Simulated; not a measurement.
# Calculated records

## How Al(100) screens a field

The cell holds 6 atoms: 6 Al. Cell: a = 2.864 Å, b = 2.864 Å, c = 28.125 Å, α = 90.0°, β = 90.0°, γ = 90.0°. Vacuum lies along c.

```xyz
6
Lattice="2.8638 0.0000 0.0000 0.0000 2.8638 0.0000 0.0000 0.0000 28.1250" Properties=species:S:1:pos:R:3
Al    1.4319    1.4319    9.0000
Al    0.0000    0.0000   11.0250
Al    1.4319    1.4319   13.0500
Al    0.0000    0.0000   15.0750
Al    1.4319    1.4319   17.1000
Al    0.0000    0.0000   19.1250
```

```yaml
method: plane-wave DFT, r2SCAN, built-in PAW (and 1 further level or step)
program: unnamed code
settings_of_one_run: cutoff 500 eV, 18×18×1 k-mesh, smearing width 0.1 eV, metal Al, face 100, 6 layers
cost: 10 runs, 2.1 min in all on 2 threads of Intel Xeon 6975P-C (Granite Rapids), shared host (the runs of this entry)
notes: The program’s warnings: xc potential rough in thin density. The atoms are held at bulk positions with the tabulated experimental lattice constant.
work_function: 4.35 eV
image_plane_upper_face: 1.58 Å
induced_electrons_on_the_upper_face_over_eps_0e: -1.01
equivalent_conductor_thickness_p_eps_0ae: 13.4 Å
inner_field_over_outer_field: 5.8e-4
```

The induced charge has its centre 1.58 Å outside the outermost atoms; this is the plane from which a capacitor's gap or an image potential counts. The equivalent conductor thickness exceeds the distance between the outer atoms by 3.28 Å, about the sum of the two image-plane distances.

[Logs are printed without paths, hosts, clocks, repeated set-up lines and the standing remarks that a program may print on its own settings, such as how far it seeks lower states.]

[Hosts, paths, dates, database ids (printed as entryN), source tags and the programs' standing remarks are cut or masked in the printed files.]

[Maps of the electrostatic potential energy from the program leave out the sawtooth potential of an applied field or a dipole correction, so their vacuum need not be flat; planar profiles and work functions include it.]
